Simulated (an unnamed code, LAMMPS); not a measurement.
# Amorphous 32Ga2O3-68GeO2 (mol %) (69 atoms) in motion, part 3 of 3

Aim: follow amorphous 32Ga2O3-68GeO2 (mol %) (69 atoms) for a short time with forces from DFT, then look at structure and electrons in the last frame.

unnamed code; Kohn-Sham DFT, LDA, PAW (set soft_2), plane waves.

The cell: 12 Ga, 13 Ge and 44 O. The quench rate of 20 K/ps is orders of magnitude faster than experiment. The network of bonds at the start is that of the classical potential that made the cell. The Brillouin zone is sampled at Γ only, in a cell whose shortest periodic width is 10 Å.

So far. Step 4 (Dynamics at 400 K): Over the second half of 334 fs the temperature averages 376 K with swings of 36 K r.m.s. From first frame to last Ga has the largest mean square displacement, 0.19 Å² at the end; the farthest move is 0.80 Å. The count of bonds goes from 113 in the first frame to 110 in the last, by one set of cutoffs: 5 pairs passed out of them and 2 came within. The run spans 0.33 ps, too short for its means to be equilibrium values.

### 6. Single point at the last frame

The last frame is solved again with fuller output, to read the electronic structure of a thermally displaced geometry.

File input.yaml:

```yaml
crystal:
  lattice:
    - [10.1438, 0.0, 0.0]
    - [0.0, 10.1438, 0.0]
    - [0.0, 0.0, 10.1438]
  atoms:
    - { symbol: Ga, position: [0.38124, 0.10208, 0.37851] }
    - { symbol: Ga, position: [0.42564, 0.6172, 0.30097] }
    - { symbol: Ga, position: [0.63206, 0.9235, 0.39076] }
    - { symbol: Ga, position: [0.53185, 0.81076, 0.62717] }
    - { symbol: Ga, position: [0.82618, 0.99451, 0.59972] }
    - { symbol: Ga, position: [0.67441, 0.65201, 0.47838] }
    - { symbol: Ga, position: [0.65696, 0.383, 0.96966] }
    - { symbol: Ga, position: [0.6756, 0.56845, 0.7895] }
    - { symbol: Ga, position: [0.81164, 0.21302, 0.81211] }
    - { symbol: Ga, position: [0.11911, 0.10309, 0.14524] }
    - { symbol: Ga, position: [0.57651, 0.38006, 0.23456] }
    - { symbol: Ga, position: [0.6513, 0.11109, 0.10165] }
    - { symbol: Ge, position: [0.91076, 0.73442, 0.2609] }
    - { symbol: Ge, position: [0.55049, 0.15476, 0.63256] }
    - { symbol: Ge, position: [0.36816, 0.99142, 0.83184] }
    - { symbol: Ge, position: [0.02792, 0.03114, 0.85657] }
    - { symbol: Ge, position: [0.79515, 0.83502, 0.97231] }
    - { symbol: Ge, position: [0.83853, 0.18337, 0.33065] }
    - { symbol: Ge, position: [0.45235, 0.38993, 0.4936] }
    - { symbol: Ge, position: [0.35254, 0.45243, 0.79047] }
    - { symbol: Ge, position: [0.38763, 0.9067, 0.14796] }
    - { symbol: Ge, position: [0.9243, 0.48895, 0.44326] }
    - { symbol: Ge, position: [0.11225, 0.90045, 0.46709] }
    - { symbol: Ge, position: [0.35435, 0.33625, 0.08501] }
    - { symbol: Ge, position: [0.20289, 0.59557, 0.5675] }
    - { symbol: O, position: [0.33348, 0.54139, 0.45395] }
    - { symbol: O, position: [0.56771, 0.49597, 0.39132] }
    - { symbol: O, position: [0.22535, 0.0263, 0.43433] }
    - { symbol: O, position: [0.4119, 0.46915, 0.1824] }
    - { symbol: O, position: [0.01881, 0.85154, 0.31432] }
    - { symbol: O, position: [0.95434, 0.57128, 0.29429] }
    - { symbol: O, position: [0.82126, 0.5766, 0.54847] }
    - { symbol: O, position: [0.76448, 0.04831, 0.42871] }
    - { symbol: O, position: [0.99317, 0.12387, 0.28778] }
    - { symbol: O, position: [0.52093, 0.76407, 0.43094] }
    - { symbol: O, position: [0.41106, 0.28353, 0.35932] }
    - { symbol: O, position: [0.75711, 0.39974, 0.81842] }
    - { symbol: O, position: [0.36269, 0.36289, 0.64252] }
    - { symbol: O, position: [0.68144, 0.21124, 0.24589] }
    - { symbol: O, position: [0.89004, 0.75679, 0.09073] }
    - { symbol: O, position: [0.26172, 0.58472, 0.7312] }
    - { symbol: O, position: [0.0746, 0.48467, 0.53446] }
    - { symbol: O, position: [0.50831, 0.25589, 0.0698] }
    - { symbol: O, position: [0.99273, 0.92881, 0.58082] }
    - { symbol: O, position: [0.86161, 0.3277, 0.43117] }
    - { symbol: O, position: [0.45283, 0.13425, 0.78286] }
    - { symbol: O, position: [0.49578, 0.98874, 0.26514] }
    - { symbol: O, position: [0.72634, 0.71779, 0.87884] }
    - { symbol: O, position: [0.38928, 0.74631, 0.19484] }
    - { symbol: O, position: [0.7021, 0.117, 0.70219] }
    - { symbol: O, position: [0.22921, 0.95636, 0.15299] }
    - { symbol: O, position: [0.19272, 0.00572, 0.81676] }
    - { symbol: O, position: [0.58217, 0.63297, 0.64371] }
    - { symbol: O, position: [0.71379, 0.94246, 0.07464] }
    - { symbol: O, position: [0.73297, 0.2163, 0.97912] }
    - { symbol: O, position: [0.51676, 0.47588, 0.87214] }
    - { symbol: O, position: [0.6869, 0.46757, 0.12357] }
    - { symbol: O, position: [0.74827, 0.75898, 0.33805] }
    - { symbol: O, position: [0.50319, 0.04161, 0.51283] }
    - { symbol: O, position: [0.01451, 0.09543, 0.0079] }
    - { symbol: O, position: [0.22514, 0.25184, 0.14458] }
    - { symbol: O, position: [0.21094, 0.76477, 0.53201] }
    - { symbol: O, position: [0.41039, 0.85392, 0.7497] }
    - { symbol: O, position: [0.27838, 0.38065, 0.92383] }
    - { symbol: O, position: [0.45245, 0.96708, 0.99323] }
    - { symbol: O, position: [0.89086, 0.92649, 0.85182] }
    - { symbol: O, position: [0.69706, 0.87342, 0.56914] }
    - { symbol: O, position: [0.59681, 0.30268, 0.56366] }
    - { symbol: O, position: [0.95098, 0.14331, 0.73577] }
kpoints:
  mp_grid: { grid: [1, 1, 1] }
hamiltonian:
  xc: lda
scf:
  occupations: { method: fixed }
output:
  forces: true
  stress: true
  populations: true
  dos:
    method: { smearing: { sigma: 0.1 } }
    de: 0.1
    projected: { site_lists: { Ga: [Ga], Ge: [Ge], O: [O] } }
  eigenvalues: true
  write_density: true
  write_potential: true
  volumetric_format: npy
```

The run is started by

```console
> dft run input.yaml --threads 4 --pin off --max-ram 8192MiB --backend cpu --events-out ev --progress --plain --runs-dir out
```

Numbers of over 12 decimals in the logs are rounded to 6 here.

Log:

```text
[...]
Crystal: 69 atoms, lattice volume = 1043.763 Å³
Basis set: ecut = 420 eV, 20341 PW (Γ)
Bands: 370, of which v1, the nominal top of the filled ones, is band 301 counted from 1 (300 counted from 0)
Symmetry: 1 space group operations
[...]
k-points: 1
[...]
SCF iter   1: F=—  HF=-123713.919675 eV  |F-HF|=—  |Δ(HF+E_count)|=         —  Δρ=1.55e-2  dr2=2.23e0  ethr=1.77e-3  ⟨swp⟩=5.0  Hψ=1240  notcnv=0  defer=67
[...]
SCF iter  10: F=-123713.282343 eV  HF=-123713.282343 eV  |F-HF|=2.41e-8  |Δ(HF+E_count)|=   5.70e-9  Δρ=1.82e-6  dr2=2.91e-8  ethr=1.66e-11  ⟨swp⟩=16.0  Hψ=2989  notcnv=0
SCF 1 converged in 10 iterations: F = -123713.282343 eV  dr2 = 2.91e-8
[...]
SCF converged after 10 iterations
Free energy (F): -123713.282343 eV
[...]
Internal energy: -123713.282343 eV  (E = F + TS)
E sigma→0 (E₀):  -123713.282343 eV
Fermi energy:    3.456263 eV
[...]
--- Forces (eV/Å), atoms counted from 1 ---
  atom   1  Ga    -0.25462738    -0.82917763     0.75621111
  atom   2  Ga    -0.09644124    -0.23855368     1.69093150
  atom   3  Ga    -0.08470468    -1.51915192     0.07724388
  atom   4  Ga    -0.68728726    -0.20384837     0.08099719
  atom   5  Ga     0.64905172     0.52611607     0.68400799
  atom   6  Ga     0.16113731    -0.07316893    -0.66109728
  atom   7  Ga    -0.67691451    -0.17386656     1.31302751
  atom   8  Ga    -0.56167039     0.15804221    -0.44316326
  atom   9  Ga    -1.49687231     1.56463971     0.94418177
  atom  10  Ga     0.34058405     0.26714420     1.41171152
  atom  11  Ga     0.83414513     0.19402351    -0.53599199
  atom  12  Ga    -0.61702032    -1.07983460    -2.14467474
  atom  13  Ge    -2.08010400     0.52953486    -0.51109652
  atom  14  Ge    -0.48738082     0.00120285     1.93069079
[...]
atom  68  O     -1.11166046     0.84484296    -0.60163954
  atom  69  O      1.14418908    -0.69698392     0.41227175
  max |Σ_I F_I| component: 9.97e-5 eV/Å
--- Stress (GPa, compression-positive) ---
       -6.228300      -0.430245      -0.371569
       -0.430245      -5.718808       0.000598
       -0.371569       0.000598      -5.132737
  P = ⅓ Tr σ = -5.6933 GPa (-56.933 kbar)
--- Band table (eV) ---
[...]
--- Löwdin populations: 69 sites ---
  site symbol       q [e]
     0     Ga     11.9803
     1     Ga     11.9390
     2     Ga     12.0004
[...]
68      O      6.6350
  spilling = 0.004629 (of n_electrons = 602.000000)
```

Elapsed: 13 s, on 4 threads of Arm Neoverse V2, shared host; peak memory 1.3 GiB; 51 s of CPU time.

Numbers from this run:

```yaml
free_energy: -123713.2823 eV
free_energy_per_atom: -1792.9461 eV/atom
scf_cycles: 10
pressure: -5.693 GPa
r_m_s_force_component: 0.8188 eV/Å
longest_force: 2.549 eV/Å
fermi_energy: 3.456 eV
spacing_of_highest_filled_and_lowest_empty_level: 1.437 eV
spilling_of_the_projection: 0.004629
```

Neighbours are counted within 2.27 Å (O-Ge), 2.50 Å (O-Ga), the cutoffs taken from the dynamics.

Length of the force by element and coordination:

| element | coordination | atoms | mean length of the force (eV/Å) | spread | least | most |
| --- | --- | --- | --- | --- | --- | --- |
| Ga | all | 12 | 1.37 | 0.573 | 0.684 | 2.48 |
| Ga | 4 | 6 | 1.49 | 0.709 | 0.721 | 2.48 |
| Ga | 5 | 3 | 1.43 | 0.261 | 1.08 | 1.71 |
| Ga | 6 | 3 | 1.07 | 0.345 | 0.684 | 1.52 |
| Ge | all | 13 | 1.64 | 0.492 | 0.907 | 2.55 |
| Ge | 4 | 12 | 1.67 | 0.499 | 0.907 | 2.55 |
| Ge | 5 | 1 | 1.25 | 0 | 1.25 | 1.25 |
| O | all | 44 | 1.17 | 0.562 | 0.265 | 2.39 |
| O | 2 | 26 | 1.19 | 0.586 | 0.328 | 2.39 |
| O | 3 | 14 | 1.19 | 0.524 | 0.265 | 2.23 |
| O | 4 | 4 | 0.994 | 0.489 | 0.589 | 1.82 |

Löwdin charges by element and coordination (they lack the spilled electrons, 0.040 e an atom on average):

| element | coordination | atoms | mean charge (e) | spread | least | most |
| --- | --- | --- | --- | --- | --- | --- |
| Ga | all | 12 | 1.02 | 0.0325 | 0.962 | 1.07 |
| Ga | 4 | 6 | 1.03 | 0.0253 | 1.00 | 1.07 |
| Ga | 5 | 3 | 1.04 | 0.0198 | 1.01 | 1.06 |
| Ga | 6 | 3 | 0.979 | 0.0155 | 0.962 | 1.000 |
| Ge | all | 13 | 1.53 | 0.0284 | 1.47 | 1.58 |
| Ge | 4 | 12 | 1.54 | 0.0232 | 1.49 | 1.58 |
| Ge | 5 | 1 | 1.47 | 0 | 1.47 | 1.47 |
| O | all | 44 | -0.668 | 0.0292 | -0.720 | -0.597 |
| O | 2 | 26 | -0.688 | 0.0161 | -0.720 | -0.655 |
| O | 3 | 14 | -0.644 | 0.0148 | -0.670 | -0.619 |
| O | 4 | 4 | -0.625 | 0.0237 | -0.660 | -0.597 |

States in the cell by windows of 1 eV, zero at the Fermi level; the larger projections on atomic orbitals stand beside the total:

| from (eV) | to (eV) | total | O p | Ge p | Ga p | Ga s | Ge s |
| --- | --- | --- | --- | --- | --- | --- | --- |
| -10 | -9 | 4.6 | 2.5 | 0.1 | 0.1 | 0.2 | 1.5 |
| -9 | -8 | 10.2 | 5.6 | 0.4 | 0.2 | 0.6 | 2.5 |
| -8 | -7 | 10.5 | 6.2 | 0.5 | 0.2 | 1.2 | 1.5 |
| -7 | -6 | 14.6 | 9.1 | 1.0 | 0.4 | 2.2 | 0.8 |
| -6 | -5 | 26.0 | 18.3 | 3.4 | 1.4 | 1.4 | 0.3 |
| -5 | -4 | 28.4 | 21.1 | 3.1 | 2.2 | 0.4 | 0.2 |
| -4 | -3 | 29.6 | 23.5 | 2.0 | 2.0 | 0.3 | 0.2 |
| -3 | -2 | 43.8 | 38.5 | 1.4 | 1.6 | 0.2 | 0.1 |
| -2 | -1 | 68.4 | 64.5 | 0.8 | 0.8 | 0.2 | 0.1 |
| -1 | 0 | 26.7 | 25.7 | 0.2 | 0.2 | 0.1 | 0.0 |
| 0 | 1 | 1.3 | 1.2 | 0.0 | 0.0 | 0.0 | 0.0 |
| 1 | 2 | 2.0 | 0.3 | 0.0 | 0.0 | 0.6 | 0.5 |
| 2 | 3 | 0.0 | 0.0 | 0.0 | 0.0 | 0.0 | 0.0 |
| 3 | 4 | 10.9 | 2.9 | 0.8 | 0.9 | 2.0 | 2.4 |
| 4 | 5 | 16.8 | 4.5 | 1.7 | 1.8 | 3.4 | 2.9 |

With fixed occupations the program's Fermi level is the highest filled level; weight inside the gap is the broadening of levels at its edges.

Between -25 and -10 eV lie 338 more states.

The levels nearest the highest filled one (over half full), pooled over k-points and spins:

| level less the highest filled one (eV) | occupation |
| --- | --- |
| -0.731 | 2 |
| -0.723 | 2 |
| -0.618 | 2 |
| -0.521 | 2 |
| -0.482 | 2 |
| 0 | 2 |
| 1.44 | 0 |
| 3.13 | 0 |
| 3.30 | 0 |
| 3.48 | 0 |
| 3.59 | 0 |
| 3.76 | 0 |

Valence density in the ac plane at fractional y = 0.381, with atoms of Ga and Ge and O within 0.2 Å of it. It is the smooth field of the valence electrons, not physical close to the nuclei.

Values in e/Å³, 13 rows by 16 columns, each cell a mean:
```
 0  0  0  1  5  2  0  0  0  1 19  4  0  0  0  0
 0  0  0  1  3  1  0  0  0  0  1  1  2  0  0  0
 0  0  0  0  0  1  1  0  0  0  0  2  4  1  0  0
 0  0  0  0  0  1  1  0  0  0  0  0  0  0  0  0
 0  0  0  0  0  4  4  0  0  0  0  0  0  0  0  0
 0  0  0  0  0  1  1  2  1  1  0  0  0  0  0  0
 0  0  0  0  0  0  4 20  2  0  0  0  0  1  1  0
 0  0  0  0  0  0  1  1  0  0  0  0  0  1  1  0
 0  0  0  0  0  0  0  0  0  0  0  0  0  0  0  0
 0  0  0  0  0  0  0  0  3 17  1  0  0  0  0  0
 0  0  0  0  0  0  1  0  2  7  1  0  0  0  0  0
 0  0  0  0  0  3  2  0  0  0  0  0  0  0  0  0
 0  0  0  0  1  1  1  0  0  0  4  1  0  0  0  0
```
Columns run along a (10.1 Å), rows up along c (10.1 Å). Atoms in or near the plane, at fractional coordinates: Ga at (0.66, 0.97), Ga at (0.58, 0.23), Ge at (0.45, 0.49), O at (0.76, 0.82), O at (0.36, 0.64), O at (0.28, 0.92).

Electrostatic potential energy in the ac plane at fractional y = 0.381, with atoms of Ga and Ge and O within 0.2 Å of it. With pseudopotentials it is smooth inside the atoms' cores, unlike the true potential.

Ten even steps from '_' (-30 eV) to '@' (11 eV), each cell a mean:
```
@@@@@@@@@@@@**....==##%%%%@@@@##==--------**%%@@@@@@@@@@
@@@@@@@@@@@@--____..%%%%@@@@@@%%++------==##@@@@@@@@@@@@
@@@@@@@@@@@@++..__--##%%%%@@@@%%##++==++++++##@@@@@@@@@@
@@@@@@@@@@@@%%##++++++**%%%%@@@@@@%%%%**..__..%%@@@@@@@@
@@@@@@@@@@@@@@##++::::==##%%@@@@@@@@@@##..____##@@@@@@@@
@@@@@@@@@@@@@@##++----++##%%@@@@@@@@@@@@**==**@@@@@@@@@@
@@@@@@@@@@@@@@%%##++==**%%@@@@@@@@@@@@@@@@@@@@@@@@@@@@@@
@@@@@@@@@@@@@@@@##..__::%%@@@@@@@@@@@@@@@@@@@@@@@@@@@@@@
@@@@@@@@@@@@@@@@**______**%%@@@@@@@@@@@@@@@@@@@@@@@@@@@@
@@@@@@@@@@@@@@@@%%==..--++**##%%%%@@@@@@@@@@@@@@@@@@@@@@
@@@@@@@@@@@@@@@@@@%%**::....--**##%%@@@@@@@@@@@@@@@@@@@@
@@@@@@@@@@@@@@@@@@%%==________++%%@@@@@@@@@@@@@@%%%%%%%%
%%@@@@@@@@@@@@@@@@%%++______..++%%@@@@@@@@@@@@**==++##%%
%%@@@@@@@@@@@@@@@@%%##--....==##%%@@@@@@@@@@%%==..--####
%%@@@@@@@@@@@@@@@@@@%%##****##%%%%%%@@@@@@@@@@##++**%%%%
@@@@@@@@@@@@@@@@@@@@@@%%%%%%########%%@@@@@@@@@@%%%%%%@@
@@@@@@@@@@@@@@@@@@@@@@@@%%%%**----==**%%@@@@@@@@@@@@@@@@
@@@@@@@@@@@@@@@@@@@@@@@@%%##--::--::==##@@@@@@@@@@@@@@@@
@@@@@@@@@@@@@@@@@@@@%%%%%%**--::--::==##@@@@@@@@@@@@@@@@
@@@@@@@@@@@@@@%%%%******####++------**%%@@@@@@@@@@@@@@@@
@@@@@@@@@@@@@@##++::..--**####****##%%%%@@@@@@@@@@@@@@@@
@@@@@@@@@@@@%%**::____..++%%%%%%%%%%%%%%@@@@@@@@@@@@@@@@
@@@@@@@@@@@@@@##--____::**%%%%%%##++++++##%%@@@@@@@@@@@@
@@@@@@@@@@@@@@%%**====++##%%%%%%++------==##@@@@@@@@@@@@
```
Columns run along a (10.1 Å; values clipped at the 3rd and 97th percentile), rows up along c (10.1 Å). Atoms in or near the plane, at fractional coordinates: Ga at (0.66, 0.97), Ga at (0.58, 0.23), Ge at (0.45, 0.49), O at (0.76, 0.82), O at (0.36, 0.64), O at (0.28, 0.92).

Mean Löwdin charges: Ga +1.02, Ge +1.53, O -0.67 e (they miss 0.46 % of the electrons, so they add up to more than the cell's charge). The largest share in the top eV of filled states is O p (97 % of the projected weight), and in the lowest eV of empty states Ga s (32 % of the projected weight).

A closer look about Ge19, picked at random: 9 atoms, nearest first, numbered in the order of the input, with positions taken from that point.

| atom | x | y | z | distance (Å) | bonds | Löwdin charge (e) | Fx | Fy | Fz (eV/Å) |
| --- | --- | --- | --- | --- | --- | --- | --- | --- | --- |
| Ge19 | 0.00 | 0.00 | 0.00 | 0.00 | 5 | 1.47 | 0.06 | 1.10 | 0.58 |
| O38 | -0.91 | -0.27 | 1.51 | 1.78 | 2 | -0.70 | 0.00 | -0.48 | -0.25 |
| O36 | -0.42 | -1.08 | -1.36 | 1.79 | 3 | -0.64 | 0.24 | -1.20 | 0.28 |
| O68 | 1.47 | -0.89 | 0.71 | 1.85 | 2 | -0.67 | -1.11 | 0.84 | -0.60 |
| O27 | 1.17 | 1.08 | -1.04 | 1.90 | 4 | -0.60 | -0.18 | 0.13 | -0.63 |
| O26 | -1.21 | 1.54 | -0.40 | 1.99 | 3 | -0.66 | 0.45 | -0.32 | -0.24 |
| Ga11 | 1.26 | -0.10 | -2.63 | 2.92 | 6 | 0.96 | 0.83 | 0.19 | -0.54 |
| Ge14 | 1.00 | -2.39 | 1.41 | 2.94 | 4 | 1.51 | -0.49 | 0.00 | 1.93 |
| Ga2 | -0.27 | 2.31 | -1.95 | 3.03 | 5 | 1.06 | -0.10 | -0.24 | 1.69 |

The column of bonds counts only the pairs O-Ge within 2.27 Å, O-Ga within 2.50 Å; other neighbours, such as metal atoms beside each other in a compound, aren't counted, and periodic images can show an atom twice.

### 7. What came out

* mean temperature, second half: 376.2 K
* temperature swing, second half: 35.7 K
* free energy per atom: -1792.9461 eV/atom
* pressure: -5.693 GPa
* r.m.s. force component: 0.8188 eV/Å
* gap (highest filled to lowest empty level): 1.437 eV
* wall time of the 3 DFT runs: 33 min

Over the second half of 334 fs the temperature averages 376 K with swings of 36 K r.m.s. The count of bonds goes from 113 in the first frame to 110 in the last, by one set of cutoffs: 5 pairs passed out of them and 2 came within. The run spans 0.33 ps, too short for its means to be equilibrium values. Counting bonds as in the table, 50 % of Ga atoms have 4, 92 % of Ge atoms have 4 and 59 % of O atoms have 2 bonded neighbours. 59 % of the oxygens bridge two formers (Ge and Ga) and 0 % are non-bridging; 32 % join three; 9 % join four. Between filled and empty levels lie 1.44 eV (at Γ alone); a local or semilocal functional tends to put such gaps too low. In a disordered cell it changes from sample to sample, and tail or defect levels can set it.

Caveats: The starting topology of bonds comes from the classical model; in DFT 5 of its 113 bonded pairs passed out of the cutoffs and 2 came within them. The pressure of -5.7 GPa is that of one thermal frame at a volume set beforehand, without the kinetic term.

[Logs are printed without paths, hosts, clocks, repeated set-up lines and the standing remarks that a program may print on its own settings, such as how far it seeks lower states.]

[Hosts, paths, dates, database ids (printed as entryN), source tags and the programs' standing remarks are cut or masked in the printed files.]
